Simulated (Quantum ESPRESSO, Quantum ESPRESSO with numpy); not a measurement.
# Carriers in GeBr2 (invented, CdI2 type), part 2 of 2

How do electrons and holes move in GeBr2 (invented, CdI2 type)? Find the band edges, their curvature and the transport coefficients against doping.

Quantum ESPRESSO 7.5; DFT LDA, scalar-relativistic, plane waves, PseudoDojo norm-conserving pseudopotentials.

So far. Step 6 (Bands along a path): On this path the gap is direct, 1.85 eV, with the valence top at A and the conduction bottom at A. Step 9 (Effective masses): The refined gap is 1.853 eV, within a few meV of the value on the ground-state mesh.

**10. Boltzmann transport at constant relaxation time**

Boltzmann transport with one relaxation time: doping only moves the chemical potential, and τ drops out of the Seebeck and Hall coefficients.

This step: DFT LDA, scalar-relativistic, plane waves, PseudoDojo norm-conserving pseudopotentials (Quantum ESPRESSO with numpy post-processing).

This step gave:

| Item | Value |
| --- | --- |
| hole density-of-states mass at 300 K | 2.55 m_e, all valleys |
| electron density-of-states mass at 300 K | 0.392 m_e, all valleys; rough where light |
| gap used | 1.853 eV |

Rigid bands, constant relaxation time; rows that the mesh does not resolve are left out; y agrees with x. Transport, by row, the first 40 of 48 rows:

```tsv
T (K)	doping (cm^-3, + holes)	mu - E_VBM (eV)	S x (uV/K)	S z (uV/K)	sigma/tau x (1/(Ω m s))	sigma/tau z (1/(Ω m s))	kappa_e/tau x (W/(m K s))	kappa_e/tau z (W/(m K s))	S² sigma/tau x (W/(m K² s))	S² sigma/tau z (W/(m K² s))	R_H, B along z (cm³/C)	Lorenz number (1e-8 V²/K²)	conductivity mass (m_e)	minority/majority carriers	mean S with tau ~ 1/DOS (uV/K)
300	-1.00e21	2.414	-20	-55.8	5.98e19	5.00e18	4.51e14	5.12e13	2.40e10	1.56e10	-0.00452	2.55	0.678	2.90e-42	13.9
300	-3.00e20	2.169	-38.9	-14.3	2.42e19	3.20e18	1.76e14	2.15e13	3.67e10	6.52e8	-0.0196	2.41	0.491	1.20e-37	-4.2
300	-1.00e20	2.027	-62.5	-50	9.55e18	1.74e18	6.64e13	1.14e13	3.73e10	4.36e9	-0.0613	2.3	0.405	9.10e-35	-27.6
300	-3.00e19	1.931	-116.5	-107.4	3.14e18	6.50e17	2.01e13	3.91e12	4.26e10	7.50e9	-0.207	2.12	0.366	1.20e-32	-73.9
300	-1.00e19	1.879	-189.4	-180.5	1.09e18	2.35e17	6.47e12	1.31e12	3.90e10	7.66e9	-0.623	1.97	0.351	2.80e-31	-141.6
300	-3.00e18	1.839	-283.9	-274.9	3.31e17	7.31e16	1.90e12	3.92e11	2.67e10	5.52e9	-2.08	1.9	0.345	4.40e-30	-232.2
300	-1.00e18	1.808	-375.7	-366.6	1.11e17	2.46e16	6.29e11	1.30e11	1.56e10	3.31e9	-6.25	1.88	0.343	4.40e-29	-322.4
300	-1.00e17	1.747	-572.8	-563.6	1.11e16	2.48e15	6.27e10	1.30e10	3.64e9	7.86e8	-62.5	1.87	0.343	4.60e-27	-518.7
300	1.00e17	0.1791	902.3	836	2.11e15	3.44e15	1.34e10	2.10e10	1.72e9	2.40e9	58.8	2.08	1.1	4.60e-27	760.3
300	1.00e18	0.1195	703.9	637.7	2.11e16	3.44e16	1.34e11	2.10e11	1.04e10	1.40e10	5.88	2.08	1.1	4.60e-29	562.1
300	3.00e18	0.091	609.3	543.4	6.34e16	1.03e17	4.02e11	6.28e11	2.35e10	3.04e10	1.96	2.08	1.1	5.10e-30	468
300	1.00e19	0.0594	505.7	440.9	2.12e17	3.42e17	1.34e12	2.08e12	5.43e10	6.64e10	0.585	2.07	1.1	4.50e-31	366.2
300	3.00e19	0.0298	411.5	349.6	6.47e17	1.01e18	4.03e12	6.13e12	1.10e11	1.24e11	0.193	2.05	1.1	4.80e-32	276.9
300	1.00e20	-0.0051	309	255.5	2.26e18	3.27e18	1.36e13	1.94e13	2.15e11	2.13e11	0.0562	2	1.09	3.70e-33	190.5
300	3.00e20	-0.0424	217	178.1	7.28e18	9.20e18	4.26e13	5.28e13	3.43e11	2.92e11	0.0175	1.94	1.07	2.90e-34	132.3
300	1.00e21	-0.0989	124.3	101.1	2.60e19	2.71e19	1.61e14	1.60e14	4.02e11	2.77e11	0.00436	2.03	1.07	9.90e-36	77.5
600	-1.00e21	2.398	-44.8	-115.3	5.91e19	6.45e18	8.89e14	1.48e14	1.19e11	8.56e10	-0.00441	2.57	0.678	3.10e-21	8.6
600	-3.00e20	2.155	-74.7	-40.6	2.36e19	2.96e18	3.24e14	4.16e13	1.32e11	4.90e9	-0.0195	2.29	0.506	1.10e-18	-20.5
600	-1.00e20	2.008	-120.2	-93.6	9.10e18	1.55e18	1.19e14	1.69e13	1.32e11	1.35e10	-0.0612	2.16	0.428	5.80e-17	-61.1
600	-3.00e19	1.9	-196.4	-175.2	2.94e18	5.61e17	3.60e13	5.57e12	1.14e11	1.72e10	-0.207	2	0.393	1.60e-15	-135.5
600	-1.00e19	1.827	-281.2	-261.6	1.01e18	1.99e17	1.19e13	1.90e12	7.97e10	1.36e10	-0.623	1.93	0.382	1.90e-14	-219
600	-3.00e18	1.759	-381.3	-362.1	3.05e17	6.10e16	3.55e12	5.73e11	4.44e10	8.00e9	-2.08	1.91	0.378	2.40e-13	-318.3
600	-1.00e18	1.701	-474.8	-455.9	1.02e17	2.05e16	1.18e12	1.91e11	2.30e10	4.25e9	-6.24	1.9	0.377	2.20e-12	-411.6
600	-1.00e17	1.581	-672.8	-653.8	1.02e16	2.05e15	1.18e11	1.92e10	4.62e9	8.78e8	-62.4	1.89	0.376	2.20e-10	-609.4
600	1.00e17	0.4324	982.6	942.3	2.46e15	2.65e15	2.52e10	2.49e10	2.37e9	2.36e9	36.2	1.66	1.12	2.30e-10	894.8
600	1.00e18	0.3133	784.2	743.9	2.46e16	2.65e16	2.52e11	2.49e11	1.51e10	1.47e10	3.61	1.66	1.12	2.30e-12	696.5
600	3.00e18	0.2564	689.5	649.2	7.37e16	7.96e16	7.57e11	7.46e11	3.50e10	3.35e10	1.2	1.66	1.12	2.50e-13	601.9
600	1.00e19	0.194	585.8	545.7	2.46e17	2.65e17	2.53e12	2.49e12	8.44e10	7.89e10	0.361	1.66	1.12	2.20e-14	498.6
600	3.00e19	0.1366	491.2	451.5	7.38e17	7.92e17	7.59e12	7.43e12	1.78e11	1.61e11	0.12	1.66	1.12	2.50e-15	405.1
600	1.00e20	0.0724	387.8	349.4	2.47e18	2.61e18	2.54e13	2.45e13	3.72e11	3.19e11	0.0352	1.66	1.12	2.10e-16	305.4
600	3.00e20	0.0101	294.2	258.8	7.50e18	7.62e18	7.72e13	7.19e13	6.49e11	5.10e11	0.0111	1.67	1.12	2.10e-17	220.3
600	1.00e21	-0.0699	194.9	165.5	2.53e19	2.34e19	2.65e14	2.28e14	9.62e11	6.41e11	0.00268	1.71	1.14	1.40e-18	138.1
900	-1.00e21	2.376	-69.7	-155.9	5.74e19	7.93e18	1.26e15	2.63e14	2.79e11	1.93e11	-0.00432	2.52	0.689	4.60e-14	0.8
900	-3.00e20	2.133	-109.2	-94	2.25e19	2.84e18	4.51e14	8.41e13	2.68e11	2.51e10	-0.0192	2.29	0.53	3.50e-12	-39.2
900	-1.00e20	1.975	-168.7	-139.8	8.52e18	1.33e18	1.62e14	2.61e13	2.43e11	2.60e10	-0.0608	2.12	0.46	8.10e-11	-95.6
900	-3.00e19	1.848	-254.7	-226.4	2.72e18	4.67e17	4.96e13	7.73e12	1.76e11	2.40e10	-0.206	2.01	0.43	1.40e-9	-181.4
900	-1.00e19	1.752	-343.5	-315.8	9.24e17	1.64e17	1.66e13	2.57e12	1.09e11	1.63e10	-0.62	1.97	0.42	1.40e-8	-270
900	-3.00e18	1.655	-445.1	-417.6	2.79e17	5.00e16	4.98e12	7.71e11	5.53e10	8.72e9	-2.07	1.96	0.417	1.70e-7	-371.5
900	-1.00e18	1.568	-539.1	-511.7	9.33e16	1.68e16	1.66e12	2.57e11	2.71e10	4.39e9	-6.21	1.95	0.416	1.50e-6	-465.5
900	-1.00e17	1.389	-737.1	-709.4	9.34e15	1.68e15	1.68e11	2.76e10	5.08e9	8.45e8	-62.1	1.99	0.415	1.60e-4	-663.6
```

Mean of the diagonal. The Seebeck coefficient by p-type doping:

```tsv
p-type doping (cm^-3)	300 K (μV/K)	600 K (μV/K)	900 K (μV/K)
1.0e17	880	969	1010
1.0e18	682	771	813
3.0e18	587	676	718
1.0e19	484	572	615
3.0e19	391	478	520
1.0e20	291	375	416
3.0e20	204	282	323
1.0e21	117	185	221
```

The density of states has structure finer than the step of the table below, so its rows give means over 0.1 eV, whole bins alone (the curve runs from -1.5 to 3.34 eV). Peaks (eV: height): -0.64: 3.29, -0.24: 3.49, 3.26: 3.82.

The density of states by energy, zero at the valence-band maximum; means over each step:

energy (eV), density of states (states/eV/cell) and a bar:
```
     -1.4       0.98 #########
     -1.3       0.20 ##
     -1.2       0.10 #
     -1.1       0.36 ###
     -1.0       0.58 #####
     -0.9       0.73 #######
     -0.8       1.08 ##########
     -0.7       1.92 ##################
     -0.6       2.85 ##########################
     -0.5       2.52 #######################
     -0.4       2.64 ########################
     -0.3       3.09 ############################
     -0.2       2.60 ########################
     -0.1       1.39 #############
      0.0       0.15 #
      0.1       0.00 
      0.2       0.00 
      0.3       0.00 
      0.4       0.00 
      0.5       0.00 
      0.6       0.00 
      0.7       0.00 
      0.8       0.00 
      0.9       0.00 
      1.0       0.00 
      1.1       0.00 
      1.2       0.00 
      1.3       0.00 
      1.4       0.00 
      1.5       0.00 
      1.6       0.00 
      1.7       0.00 
      1.8       0.00 
      1.9       0.03 
      2.0       0.07 #
      2.1       0.11 #
      2.2       0.18 ##
      2.3       0.24 ##
      2.4       0.29 ###
      2.5       0.56 #####
      2.6       0.73 #######
      2.7       1.06 ##########
      2.8       1.35 ############
      2.9       1.53 ##############
      3.0       1.81 #################
      3.1       2.39 ######################
      3.2       3.27 ##############################
```

Settings: bands on 18×18×8 points, 1515 star functions (5 a point), sums on 90×90×50; no shift of the gap.

The thermal density-of-states mass of electrons, 0.39 mₑ, agrees with 0.37 mₑ from the curvature and the valley count.

**11. Outcome**

| Item | Value |
| --- | --- |
| gap | 1.853 eV, direct |
| valence-band maximum | A |
| conduction-band minimum | A |
| electron masses (mₑ) | 0.234, 0.234, 0.957 |
| hole masses (mₑ) | 0.481, 3.97, 3.98 |
| Seebeck coefficient at 300 K, n-type 1e19 cm⁻³ (x, y, z) | -189, -189, -180 µV/K |
| Seebeck coefficient at 300 K, p-type 1e19 cm⁻³ (x, y, z) | 506, 506, 441 µV/K |

**Reading.** GeBr2 (invented, CdI2 type) has a direct gap of 1.85 eV at this level, from A to A, with conductivity masses of 0.31 mₑ (from the curvature) for electrons and 1.2 mₑ for holes. The conduction valley is strongly anisotropic: its heaviest mass is 4.1 times its lightest. At 1e20 cm⁻³ and 300 K the power factor over τ is larger for holes, by a factor of 8.1; equal relaxation times are assumed, which favours heavy bands. Between 1e17 and 1e18 cm⁻³ the Seebeck coefficient of holes falls by 198 µV/K, the (k/e) ln 10 = 198 µV/K a decade of a non-degenerate gas. Semilocal functionals usually give gaps that are too small, and light masses that are too light along with them. Spin–orbit coupling is left out, which can shift and split bands of the heavier elements. The structure was built on a prototype and is not known to exist; its stability against other structures was not tested. If the crystal is layered, the relaxed spacing and all that follows from it lack the dispersion forces that bind the layers.

Wall times in the study that this comes from, which may hold more runs than are used here (Quantum ESPRESSO's pw.x, LDA, GeBr2, 3 atoms, cutoff 78 Ry), all on 4 MPI ranks of Arm Neoverse V2, shared host:

| run | k-mesh | dense mesh | runs | wall time |
| --- | --- | --- | --- | --- |
| SCF | 6×6×4 | – | 1 | 9.1 s |
| cell relaxation | 9×9×4 | – | 1 | 5.5 min |
| SCF | 9×9×4 | – | 1 | 24 s |
| states at fixed density | 18×18×8 | 18×18×8 | 1 | 86 s |
| bands at fixed density | – | – | 4 | 6.2 to 80 s each |

Each time is that of one step. Some steps read the files of earlier runs, which need not all be listed here.

[Launcher and loader lines and one remark on files are left out of these logs.]

[Logs are printed without paths, hosts, clocks, repeated set-up lines and the standing remarks that a program may print on its own settings, such as how far it seeks lower states.]

[Hosts, paths, dates, database ids (printed as entryN), source tags and the programs' standing remarks are cut or masked in the printed files.]
